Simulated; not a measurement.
# Sr3EuAl8Si8 (Eu on 25 % of the Sr sites, one arrangement): unfolded bands

Wanted: the spectral function A(k,E) of Sr3EuAl8Si8 (Eu on 25 % of the Sr sites, one arrangement) along the parent's path. Spin–orbit coupling is left out of the bands unless a step names it.

Main program and level: unnamed code; DFT, PBE+U, plane-wave PAW, default files, scalar-relativistic.

The structure was built from a prototype and need not be the compound's stable phase.

## 1. The starting structure

It takes space group C2/m (No. 12, monoclinic). Conventional cell: a = 14.508 Å, b = 8.376 Å, c = 10.358 Å, α = 90.00°, β = 134.45°, γ = 90.00°. Nearest to Eu lie 6 Si at 3.17 Å. Nearest to Sr lie 6 Si at 3.17 Å. Sr has 6 Si at 3.17 Å nearest. Nearest to Si lie 4 Al at 2.52 to 2.56 Å and 1 Eu at 3.17 Å and 2 Sr at 3.17 Å. Nearest to Si lie 4 Al at 2.52 to 2.56 Å and 2 Sr at 3.17 Å and 1 Eu at 3.17 Å. Nearest to Si lie 4 Al at 2.52 to 2.56 Å and 3 Sr at 3.17 Å. It derives from SrAl2Si2. How the cell was made: substitutional alloy; site: Sr; solute: Eu; fraction 0.25; sites picked by the rule 'clustered', which a small cell need not show; lattice typed at the start. Farther neighbours are not listed.

## 2. Relaxing the atoms

Atoms near a foreign or missing neighbour move off the ideal sites, so they are relaxed first.

File input.yaml:

```yaml
crystal:
  lattice:
    - [4.1880388328, -7.2538960424, 0.0]
    - [-4.1880388328, -7.2538960424, 0.0]
    - [-2.0940194164, 3.6269480212, -7.3941617075]
  atoms:
    - { symbol: Eu, position: [0.5, 0.5, 0.0], spin: 7.0 }
    - { symbol: Sr, position: [0.0, 0.5, 0.0] }
    - { symbol: Sr, position: [0.5, 0.0, 0.0] }
    - { symbol: Sr, position: [0.0, 0.0, 0.0] }
    - { symbol: Si, position: [0.1943020083, 0.3333333334, 0.72193735] }
    - { symbol: Si, position: [0.6943020083, 0.3333333334, 0.72193735] }
    - { symbol: Si, position: [0.1943020083, 0.8333333334, 0.72193735] }
    - { symbol: Si, position: [0.6943020083, 0.8333333334, 0.72193735] }
    - { symbol: Si, position: [0.3056979917, 0.1666666667, 0.27806265] }
    - { symbol: Si, position: [0.8056979917, 0.1666666667, 0.27806265] }
    - { symbol: Si, position: [0.3056979917, 0.6666666666, 0.27806265] }
    - { symbol: Si, position: [0.8056979917, 0.6666666666, 0.27806265] }
    - { symbol: Al, position: [0.0212855483, 0.3333333334, 0.37590443] }
    - { symbol: Al, position: [0.5212855483, 0.3333333334, 0.37590443] }
    - { symbol: Al, position: [0.0212855483, 0.8333333334, 0.37590443] }
    - { symbol: Al, position: [0.5212855483, 0.8333333334, 0.37590443] }
    - { symbol: Al, position: [0.4787144517, 0.1666666667, 0.62409557] }
    - { symbol: Al, position: [0.9787144517, 0.1666666667, 0.62409557] }
    - { symbol: Al, position: [0.4787144517, 0.6666666666, 0.62409557] }
    - { symbol: Al, position: [0.9787144517, 0.6666666666, 0.62409557] }
magnetization:
  spin_polarized: true
kpoints:
  mp_grid: { grid: [6, 6, 6] }
scf:
  occupations: { method: fermi_dirac, width: 0.05 }
  n_extra_bands: 22
hamiltonian:
  xc: pbe
  pseudopotentials: { kind: paw }
  hubbard: [{ species: Eu, l: f, u_eff: 6 }]
output:
  forces: true
relax:
  f_tol: 0.04
  max_steps: 40
```

On the command line:

```sh
> dft run input.yaml --threads 8 --pin off --max-ram 12288MiB --backend cpu --events-out ev --progress --plain --runs-dir out
```

Numbers of over 12 decimals in the logs are rounded to 6 here.

The program printed:

```text
Warning: the band count 74 (scf.n_extra_bands) hosts the net moment |M| = 7.0000 μB (N_el = 103) but caps the reachable moment at 2·n_bands − N_el = 45.0000 μB, below the 75 bands that the automatic rule leaves for it — a moment growing past the seed, or the majority channel's smearing tail, pins there with fewer empty majority states than that count leaves; raise or omit scf.n_extra_bands unless the cap is intended
Eu: projections on atomic orbitals take those of the free atom [Kr 4d10] 4f7 5s2 5p6 5d0 6s2, of charge +0.00 (hamiltonian.pseudopotentials.projection_atoms); the dataset's partial waves leave at most 1.0e-3 of an orbital's norm unspanned inside its sphere
Sr: projections on atomic orbitals take those of the free atom [Ar 3d10] 4s2 4p6 5s2, of charge +0.00 (hamiltonian.pseudopotentials.projection_atoms); the dataset's partial waves leave at most 2.8e-6 of an orbital's norm unspanned inside its sphere
Si: projections on atomic orbitals take those of the free atom [Ne] 3s2 3p2, of charge +0.00 (hamiltonian.pseudopotentials.projection_atoms); the dataset's partial waves leave at most 6.1e-8 of an orbital's norm unspanned inside its sphere
Al: projections on atomic orbitals take those of the free atom [Ne] 3s2 3p1, of charge +0.00 (hamiltonian.pseudopotentials.projection_atoms); the dataset's partial waves leave at most 3.3e-8 of an orbital's norm unspanned inside its sphere
scf.n_extra_bands = 22 over 52 filled bands (N_el = 103.0): the run solves 74 bands
Engine: dft, x86_64-unknown-linux-gnu
Pseudopotentials: kind: paw
Pseudopotential: Eu, paw, valence charge 17, recommended cutoff 420 eV (normal), Eu.paw
Pseudopotential: Sr, paw, valence charge 10, recommended cutoff 420 eV (normal), Sr.paw
Pseudopotential: Si, paw, valence charge 4, recommended cutoff 420 eV (normal), Si.paw
Pseudopotential: Al, paw, valence charge 3, recommended cutoff 420 eV (normal), Al.paw
Functional definition: PBE
  parameter kappa = 0.804
  parameter beta = 0.066725
  exchange = pbe_x(kappa = kappa, mu = beta*pi^2/3)
  correlation = pbe_c(beta = beta)
Crystal: 20 atoms, lattice volume = 449.263 Å³
Basis set: ecut = 420 eV, 8745 PW (Γ), exchange–correlation on 120×120×120 points (8 copies of the dense FFT grid, shifted against one another)
Bands: 74, of which v1, the nominal top of the filled ones, is band 52 counted from 1 (51 counted from 0)
Symmetry: 4 space group operations
Space group: C2/m (ITA 12), of the structure as read, at distance tolerance 7.7e-5 Å
Magnetic group: BNS 12.58 (UNI 65), of the structure as read, at distance tolerance 7.7e-5 Å
k-points: 68 of 216
Non-local potential: Eu, projectors of the file, l = 0: 3, l = 1: 2, l = 2: 2, l = 3: 3
Non-local potential: Sr, projectors of the file, l = 0: 3, l = 1: 2, l = 2: 2
Non-local potential: Si, projectors of the file, l = 0: 2, l = 1: 2, l = 2: 2
Non-local potential: Al, projectors of the file, l = 0: 2, l = 1: 2, l = 2: 1
PAW form: soft (Blöchl's): semilocal exchange-correlation on the pseudo side does not see the compensation charge
PAW one-centre angular grid: Eu, 590 points (default); XC on 64 Gauss nodes
PAW one-centre angular grid: Sr, 110 points (default); XC on 64 Gauss nodes
PAW one-centre angular grid: Si, 110 points (default); XC on 64 Gauss nodes
PAW one-centre angular grid: Al, 110 points (default); XC on 64 Gauss nodes
Initial density: superposition of atomic densities (chi_scale 0.1, normalization cell, long waves kept (reshape's long-wave potential 0.07 eV rms))
Starting moments: Σ|m| = 7 μB on 1 of 20 sites
Initial wavefunctions: pseudopotential atomic-orbital guess
Functional: x = pbe(κ = 0.804, μ = 0.219515), c = pbe(β = 0.066725)
SCF iter   1: F=—  HF=-28791.545919 eV  |F-HF|=—  |Δ(HF+E_count)|=         —  Δρ=9.02e-2 (↑9.02e-2 ↓7.68e-2)  dr2=1.09e1  dr2_m=2.76e1  M=7.042 μB ∫|m|=7.497 μB  β_m=1.00  ethr=3.10e-3  ⟨swp⟩=12.6  Hψ=66617  notcnv=0  defer=102
preconditioner: auto → Kerker (q_TF=auto, 2.134 Å⁻¹)  [metal: Δε(μ)=0.009 eV  Ē_g=6.475 eV  σ=0.050 eV  W_gap=0.04  n_scr=70 (ndim 8)  ℏωp=14.8 eV  f_vac=0.000  D(μ)=1.48/eV (n_scr^D=0)]
spin=Collinear: Kerker preconditioning applied to the charge; magnetization (m = ρ↑ − ρ↓) channel mixes plain (no charge-response kernel on spin).
SCF iter   2: F=—  HF=-28784.107686 eV  |F-HF|=—  |Δ(HF+E_count)|=    7.44e0  Δρ=1.68e-2 (↑1.68e-2 ↓1.43e-2)  dr2=6.54e0  dr2_m=3.19e-1  M=7.003 μB ∫|m|=7.351 μB  β_m=1.00  ethr=3.10e-3  ⟨swp⟩=3.4  Hψ=24019  notcnv=0  defer=1720
SCF iter   3: F=—  HF=-28785.045790 eV  |F-HF|=—  |Δ(HF+E_count)|=   9.38e-1  Δρ=3.98e-3 (↑3.98e-3 ↓3.39e-3)  dr2=5.15e-1  dr2_m=7.01e-3  M=7.004 μB ∫|m|=7.328 μB  β_m=0.30  ethr=3.10e-3  ⟨swp⟩=3.5  Hψ=15946  notcnv=0  defer=1720
SCF iter   4: F=—  HF=-28788.096115 eV  |F-HF|=—  |Δ(HF+E_count)|=    3.05e0  Δρ=3.08e-3 (↑2.13e-3 ↓3.08e-3)  dr2=1.68e-1  dr2_m=4.27e-3  M=7.013 μB ∫|m|=7.334 μB  β_m=1.00  ethr=5.00e-4  ⟨swp⟩=3.8  Hψ=21403  notcnv=0  defer=1693
SCF iter   5: F=—  HF=-28790.063785 eV  |F-HF|=—  |Δ(HF+E_count)|=    1.97e0  Δρ=1.80e-3 (↑1.80e-3 ↓1.66e-3)  dr2=3.50e-2  dr2_m=8.20e-3  M=7.008 μB ∫|m|=7.311 μB  β_m=0.30  ethr=1.63e-4  ⟨swp⟩=2.8  Hψ=17191  notcnv=0  defer=1693
SCF iter   6: F=—  HF=-28790.763820 eV  |F-HF|=—  |Δ(HF+E_count)|=   7.00e-1  Δρ=1.68e-3 (↑1.68e-3 ↓1.28e-3)  dr2=8.18e-3  dr2_m=7.62e-3  M=7.008 μB ∫|m|=7.305 μB  β_m=0.30  ethr=3.40e-5  ⟨swp⟩=2.3  Hψ=19281  notcnv=0  defer=1693
SCF iter   7: F=—  HF=-28791.169441 eV  |F-HF|=—  |Δ(HF+E_count)|=   4.06e-1  Δρ=1.28e-3 (↑7.27e-4 ↓1.28e-3)  dr2=4.55e-3  dr2_m=3.20e-3  M=7.011 μB ∫|m|=7.308 μB  β_m=1.00  ethr=7.94e-6  ⟨swp⟩=2.4  Hψ=16923  notcnv=0  defer=1693
SCF iter   8: F=—  HF=-28791.355486 eV  |F-HF|=—  |Δ(HF+E_count)|=   1.86e-1  Δρ=3.73e-4 (↑2.81e-4 ↓3.73e-4)  dr2=4.18e-4  dr2_m=3.28e-4  M=7.011 μB ∫|m|=7.303 μB  β_m=1.00  ethr=4.42e-6  ⟨swp⟩=2.0  Hψ=17052  notcnv=0  defer=1696
SCF iter   9: F=—  HF=-28791.428804 eV  |F-HF|=—  |Δ(HF+E_count)|=   7.33e-2  Δρ=5.93e-4 (↑5.93e-4 ↓1.34e-4)  dr2=9.15e-4  dr2_m=5.26e-4  M=7.010 μB ∫|m|=7.301 μB  β_m=0.30  ethr=4.06e-7  ⟨swp⟩=3.2  Hψ=20231  notcnv=0  defer=1698
Mixer restart at iter 9: flushing history
spin-set hold released at iteration 9 (site moments contracting): the magnetisation degrees of freedom join the quasi-Newton model from the next iteration; the mixer history was flushed
SCF iter  10: F=—  HF=-28791.461998 eV  |F-HF|=—  |Δ(HF+E_count)|=   3.32e-2  Δρ=2.04e-4 (↑1.74e-4 ↓2.04e-4)  dr2=4.43e-5  dr2_m=1.44e-4  M=7.011 μB ∫|m|=7.303 μB  β_m=0.65  ethr=4.06e-7  ⟨swp⟩=2.5  Hψ=16115  notcnv=0  defer=1698
[...]
SCF iter   4: F=—  HF=-28788.168875 eV  |F-HF|=—  |Δ(HF+E_count)|=    3.09e0  Δρ=3.11e-3 (↑2.16e-3 ↓3.11e-3)  dr2=1.69e-1  dr2_m=4.19e-3  M=7.011 μB ∫|m|=7.338 μB  β_m=1.00  ethr=4.88e-4  ⟨swp⟩=3.8  Hψ=21353  notcnv=0  defer=1702
SCF iter   5: F=—  HF=-28790.101213 eV  |F-HF|=—  |Δ(HF+E_count)|=    1.93e0  Δρ=1.92e-3 (↑1.92e-3 ↓1.64e-3)  dr2=3.55e-2  dr2_m=8.76e-3  M=7.006 μB ∫|m|=7.312 μB  β_m=0.30  ethr=1.64e-4  ⟨swp⟩=2.8  Hψ=17209  notcnv=0  defer=1702
SCF iter   6: F=—  HF=-28790.799017 eV  |F-HF|=—  |Δ(HF+E_count)|=   6.98e-1  Δρ=1.71e-3 (↑1.71e-3 ↓1.26e-3)  dr2=8.61e-3  dr2_m=7.63e-3  M=7.006 μB ∫|m|=7.307 μB  β_m=0.30  ethr=3.45e-5  ⟨swp⟩=2.3  Hψ=18122  notcnv=0  defer=1704
SCF iter   7: F=—  HF=-28791.205197 eV  |F-HF|=—  |Δ(HF+E_count)|=   4.06e-1  Δρ=1.28e-3 (↑7.16e-4 ↓1.28e-3)  dr2=5.28e-3  dr2_m=2.96e-3  M=7.009 μB ∫|m|=7.310 μB  β_m=1.00  ethr=8.36e-6  ⟨swp⟩=2.4  Hψ=16919  notcnv=0  defer=1704
SCF iter   8: F=—  HF=-28791.390289 eV  |F-HF|=—  |Δ(HF+E_count)|=   1.85e-1  Δρ=3.75e-4 (↑2.79e-4 ↓3.75e-4)  dr2=4.50e-4  dr2_m=3.22e-4  M=7.009 μB ∫|m|=7.304 μB  β_m=1.00  ethr=5.12e-6  ⟨swp⟩=2.0  Hψ=17105  notcnv=0  defer=1707
SCF iter   9: F=—  HF=-28791.463351 eV  |F-HF|=—  |Δ(HF+E_count)|=   7.31e-2  Δρ=6.06e-4 (↑6.06e-4 ↓1.33e-4)  dr2=9.76e-4  dr2_m=5.45e-4  M=7.008 μB ∫|m|=7.302 μB  β_m=0.30  ethr=4.37e-7  ⟨swp⟩=2.8  Hψ=18435  notcnv=0  defer=1707
Mixer restart at iter 9: flushing history
spin-set hold released at iteration 9 (site moments contracting): the magnetisation degrees of freedom join the quasi-Newton model from the next iteration; the mixer history was flushed
SCF iter  10: F=—  HF=-28791.496436 eV  |F-HF|=—  |Δ(HF+E_count)|=   3.31e-2  Δρ=2.04e-4 (↑1.72e-4 ↓2.04e-4)  dr2=4.67e-5  dr2_m=1.41e-4  M=7.009 μB ∫|m|=7.303 μB  β_m=0.65  ethr=4.37e-7  ⟨swp⟩=2.0  Hψ=15858  notcnv=0  defer=1707
SCF iter  11: F=—  HF=-28791.532368 eV  |F-HF|=—  |Δ(HF+E_count)|=   3.59e-2  Δρ=1.11e-3 (↑1.11e-3 ↓9.25e-5)  dr2=4.00e-3  dr2_m=1.45e-3  M=7.007 μB ∫|m|=7.296 μB  β_m=0.50  ethr=4.53e-8  ⟨swp⟩=3.6  Hψ=24328  notcnv=0  defer=1707
SCF iter  12: F=—  HF=-28791.530272 eV  |F-HF|=—  |Δ(HF+E_count)|=   2.10e-3  Δρ=1.26e-4 (↑1.26e-4 ↓1.10e-4)  dr2=5.96e-6  dr2_m=5.71e-5  M=7.009 μB ∫|m|=7.301 μB  β_m=0.75  ethr=4.53e-8  ⟨swp⟩=3.5  Hψ=27501  notcnv=0  defer=1709
SCF iter  13: F=—  HF=-28791.530315 eV  |F-HF|=—  |Δ(HF+E_count)|=   4.25e-5  Δρ=4.38e-5 (↑4.38e-5 ↓2.50e-5)  dr2=2.83e-6  dr2_m=4.76e-6  M=7.009 μB ∫|m|=7.301 μB  β_m=0.88  ethr=5.79e-9  ⟨swp⟩=2.0  Hψ=15626  notcnv=0  defer=1709
SCF iter  14: F=—  HF=-28791.530316 eV  |F-HF|=—  |Δ(HF+E_count)|=   1.79e-6  Δρ=2.53e-6 (↑2.53e-6 ↓2.43e-6)  dr2=3.90e-7  dr2_m=5.30e-9  M=7.009 μB ∫|m|=7.301 μB  β_m=0.94  ethr=2.75e-9  ⟨swp⟩=2.1  Hψ=14678  notcnv=0  defer=1709
SCF iter  15: F=-28791.530317 eV  HF=-28791.530317 eV  |F-HF|=1.18e-8  |Δ(HF+E_count)|=   8.05e-8  Δρ=8.75e-7 (↑8.75e-7 ↓8.66e-7)  dr2=4.81e-8  dr2_m=1.16e-10  M=7.009 μB ∫|m|=7.301 μB  ethr=9.71e-11  ⟨swp⟩=1.6  Hψ=22989  notcnv=0
SCF 1 converged in 15 iterations: F = -28791.530317 eV  dr2 = 4.81e-8
WARN: a single-point calculation of the run's input, under the relaxation's own `scf.mixing.negative_modes` where the relaxation goes by `scf.lower_state_search: light` itself or types `scf.max_iter`, was made at the relaxed geometry, from the atoms, in 15 SCF iterations in all. It converged -0.0 meV from the relaxation's final energy, with moments (6.89, 0.00, 0.00, 0.00, -0.01, -0.01, -0.01, 0.00, 0.00, -0.01, -0.0 [...]
SCF converged after 4 iterations
Magnetization: 7.0091 μB (55.0046 up, 47.9954 down)
Absolute magnetization: 7.3022 μB (∫|ρ↑−ρ↓|, with the PAW one-centre terms)
Spin contamination: 0.0747 ħ² per cell (⟨S²⟩ above its minimum at these occupations)
Per-site moments (μB) at R_I (Å): [(6.893745, 1.297509), (0.00168979, 1.301099), (-0.000320358, 1.301779), (-0.000320358, 1.301779), (-0.00765235, 1.042128), (-0.00765235, 1.042128), (-0.011349, 1.042341), (-0.000942497, 1.042727), (-0.000942497, 1.042727), (-0.011349, 1.042341), (-0.00765235, 1.042128), (-0.00765235, 1.042128), (-0.0019263, 1.042188), (-0.0019263, 1.042188), (-0.00351021, 1.046325), (-0.00092187, 1.042128), (-0.00092187, 1.042128), (-0.00351021, 1.046325), (-0.0019263, 1.042188), (-0.0019263, 1.042188)]
Free energy (F): -28791.530316 eV
Harris-Foulkes:  -28791.530317 eV  (|F-HF|=4.37e-8)
Internal energy: -28791.509873 eV  (E = F + TS)
E sigma→0 (E₀):  -28791.520095 eV
Entropy (-TS):   -0.020444 eV (-1.022 meV/atom)
Fermi energy:    7.131299 eV
--- Per-component energies (eV) ---
  E_band       = -250.440974
  E_kinetic    = 1586.907049
  E_local      = -5118.121040  (includes V_loc(G=0)·N_el)
  E_nonlocal   = 1375.217251
  E_hartree    = 1807.319743
  E_xc         = -1454.319722
  E_vxc        = -1291.864813  (∫ρ·V_xc dr)
  E_hubbard    = 0.139050  (on-site DFT+U / exact-exchange correction)
  E_vhub       = -20.643700  (the Hubbard potential's part of the band-sum identity)
  E_paw        = -22315.472787  (= ΣΔE_a)
  E_vpaw       = -396.562419  (= ΣTr[D̂ρ^β])
  E_aug_tail   = 0.000036  (compensation charges beyond the density's cutoff)
  E_ewald      = -4673.179453
  E_smearing   = -0.020444  (= −TS)
  E_closure    = -0.000000  (closes the sum)
  Σ components = -28791.530316   (vs F -28791.530316, Δ=0.00e0)
--- Forces (eV/Å), atoms counted from 1 ---
  atom   1  Eu    -0.00000000    -0.00000000     0.00000000
  atom   2  Sr     0.00000000    -0.00000000     0.00000000
  atom   3  Sr     0.00000000     0.00000000     0.00000000
  atom   4  Sr     0.00000000     0.00000000     0.00000000
  atom   5  Si    -0.00147742    -0.00524475     0.01514615
  atom   6  Si    -0.00528080     0.00134289     0.01514615
  atom   7  Si     0.00457584     0.00264186     0.01798333
  atom   8  Si     0.00130842     0.00075542     0.02167637
  atom   9  Si    -0.00130842    -0.00075542    -0.02167637
  atom  10  Si    -0.00457584    -0.00264186    -0.01798333
  atom  11  Si     0.00528080    -0.00134289    -0.01514615
  atom  12  Si     0.00147742     0.00524475    -0.01514615
  atom  13  Al     0.00258009     0.00662353     0.02783619
  atom  14  Al     0.00702619    -0.00107734     0.02783619
  atom  15  Al    -0.00654999    -0.00378164     0.01732870
  atom  16  Al    -0.00196659    -0.00113541     0.01539865
  atom  17  Al     0.00196659     0.00113541    -0.01539865
  atom  18  Al     0.00654999     0.00378164    -0.01732870
  atom  19  Al    -0.00702619     0.00107734    -0.02783619
  atom  20  Al    -0.00258009    -0.00662353    -0.02783619
  max |Σ_I F_I| component: 8.67e-19 eV/Å
--- Relaxed structure (3 steps of the walk, 3 accepted, 0 SCFs on fresh bases) ---
  F+E_penalty+E_count = -28791.53031650 eV   max|allowed force component| = 2.784e-2 eV/Å
  atoms:
    - { symbol: Eu, position: [0.500000, 0.5, 0] }
    - { symbol: Sr, position: [-5.552874677025805e-17, 0.5, 0] }
    - { symbol: Sr, position: [0.5, 0.0, 0] }
    - { symbol: Sr, position: [0, -1.3874505332832916e-17, 0] }
    - { symbol: Si, position: [0.197044, 0.334052, 0.726577] }
    - { symbol: Si, position: [0.695481, 0.334052, 0.726577] }
    - { symbol: Si, position: [0.196601, 0.832115, 0.725317] }
    - { symbol: Si, position: [0.695662, 0.833150, 0.724474] }
    - { symbol: Si, position: [0.304338, 0.166850, 0.275526] }
    - { symbol: Si, position: [0.803399, 0.167885, 0.274683] }
    - { symbol: Si, position: [0.304519, 0.665948, 0.273423] }
    - { symbol: Si, position: [0.802956, 0.665948, 0.273423] }
    - { symbol: Al, position: [0.020994, 0.333523, 0.375393] }
    - { symbol: Al, position: [0.520877, 0.333523, 0.375393] }
    - { symbol: Al, position: [0.020428, 0.833063, 0.373920] }
    - { symbol: Al, position: [0.520469, 0.833148, 0.374086] }
    - { symbol: Al, position: [0.479531, 0.166852, 0.625914] }
    - { symbol: Al, position: [0.979572, 0.166937, 0.626080] }
    - { symbol: Al, position: [0.479123, 0.666477, 0.624607] }
    - { symbol: Al, position: [0.979006, 0.666477, 0.624607] }
```

It took 2.9 min on 8 threads of Intel Xeon at 2.60GHz (Ice Lake), shared host; peak memory 5 GiB; 21 min of CPU time.

Step by step:

```
step  energy less that of the first step (eV)  largest force component (eV/Å)
   1                                   0.0000                          0.2772
   2                                  -0.0341                          0.0278
   3                                  -0.0341                          0.0278
   3                                  -0.0341                          0.0278
```

The run keeps the 4 symmetry operations that it works with, so distortions that break them were not tested.

The atoms that moved most (Å):

```
atom      dx      dy      dz  length
Si11   0.008  -0.003   0.034   0.035
Si12   0.001   0.008   0.034   0.035
 Si5  -0.001  -0.008  -0.034   0.035
 Si6  -0.008   0.003  -0.034   0.035
 Si7   0.008   0.004  -0.025   0.027
Si10  -0.008  -0.004   0.025   0.027
 Si8   0.001   0.001  -0.019   0.019
 Si9  -0.001  -0.001   0.019   0.019
```

This step gave:

```yaml
free_energy: -28791.5303 eV
energy_at_zero_smearing: -28791.5201 eV
smearing_term_ts: 0.02044 eV
fermi_energy: 7.131 eV
magnetization: 7.009 μB
absolute_magnetization: 7.302 μB
symmetry_operations: 4
```

The relaxation ends 1.7 meV an atom lower, with a largest force component of 0.028 eV/Å.

(Continued in part 2 of 3.)

[Logs are printed without paths, hosts, clocks, repeated set-up lines and the standing remarks that a program may print on its own settings, such as how far it seeks lower states.]

[Hosts, paths, dates, database ids (printed as entryN), source tags and the programs' standing remarks are cut or masked in the printed files.]

[Maps of the electrostatic potential energy from the program leave out the sawtooth potential of an applied field or a dipole correction, so their vacuum need not be flat; work functions include it.]
